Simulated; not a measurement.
# Calculated records

## Simulated STM of W(110)-(rectangular two-atom cell)-C, hollow site

The cell holds 9 atoms: 8 W and 1 C. Cell: a = 4.469 Å, b = 3.160 Å, c = 25.596 Å, α = 90.0°, β = 90.0°, γ = 90.0°. Vacuum lies along c.

```xyz
9
Lattice="4.4689 0.0000 0.0000 0.0000 3.1600 0.0000 0.0000 0.0000 25.5961" Properties=species:S:1:pos:R:3
W     0.0000    0.0000    8.5000
W     2.2345    1.5800    8.5000
W     0.0000    1.5800   10.7345
W     2.2345    0.0000   10.7345
W     0.0035    0.0000   12.9201
W     2.2251    1.5800   13.0307
W    -0.0282    1.5800   15.1674
W     2.1998    0.0000   15.2829
C     4.0690    0.0000   16.3160
```

| Quantity | Value |
| --- | --- |
| method | plane-wave DFT, r2SCAN, built-in PAW; Tersoff-Hamann images (and 1 further level or step) |
| program | unnamed code |
| settings of one run | cutoff 500 eV, 14×20×1 k-mesh, Fermi-Dirac occupations, smearing width 0.05 eV, surface W(110)-(rectangular two-atom cell)-C, hollow site, biases (-0.2, -0.7, -1.5, 0.2, 0.7, 1.5) V, heights (3, 5) Å, PAW set soft 2 |
| cost | 4 runs, 14 min in all on 4 threads of Arm Neoverse V1, shared host (the runs of this entry) |
| notes | The program’s warnings: published levels not confirmed and xc potential rough in thin density. The in-plane cell was held at the value typed in, not relaxed. Spin-orbit coupling is left out, which matters for the bands of elements this heavy. |
| work function | 5.57 eV |
| filled states, sample bias -0.2 V, setpoint the mean density at 3 Å | corrugation 0.62 Å, highest over C |
| filled states, sample bias -0.2 V, setpoint the mean density at 5 Å | corrugation 0.33 Å, highest 1.0 Å off the nearest upper atom (C) |
| filled states, sample bias -0.7 V, setpoint the mean density at 3 Å | corrugation 0.47 Å, highest over C |
| filled states, sample bias -0.7 V, setpoint the mean density at 5 Å | corrugation 0.19 Å, highest 1.1 Å off the nearest upper atom (C) |
| filled states, sample bias -1.5 V, setpoint the mean density at 3 Å | corrugation 0.56 Å, highest over C |
| filled states, sample bias -1.5 V, setpoint the mean density at 5 Å | corrugation 0.22 Å, highest over C |
| empty states, sample bias +0.2 V, setpoint the mean density at 3 Å | corrugation 0.73 Å, highest over C |
| empty states, sample bias +0.2 V, setpoint the mean density at 5 Å | corrugation 0.30 Å, highest over C |
| empty states, sample bias +0.7 V, setpoint the mean density at 3 Å | corrugation 0.57 Å, highest over C |
| empty states, sample bias +0.7 V, setpoint the mean density at 5 Å | corrugation 0.20 Å, highest over C |
| empty states, sample bias +1.5 V, setpoint the mean density at 3 Å | corrugation 0.34 Å, highest over C |
| empty states, sample bias +1.5 V, setpoint the mean density at 5 Å | corrugation 0.083 Å, highest 0.8 Å off the nearest upper atom (C) |

The bright spots lie over C or, by bias and height, over a point to the side of C or, by bias and height, over a site between the upper atoms in the filled states and over C or, by bias and height, over a point to the side of C in the empty states, with corrugations from 0.083 to 0.73 Å. Between 3 and 5 Å the density falls as exp(−2κz) with κ from 1.24 to 1.52 Å⁻¹, so the current drops by a factor of 12 to 21 per ångström.

[Logs are printed without paths, hosts, clocks, repeated set-up lines and the standing remarks that a program may print on its own settings, such as how far it seeks lower states.]

[Hosts, paths, dates, database ids (printed as entryN), source tags and the programs' standing remarks are cut or masked in the printed files.]
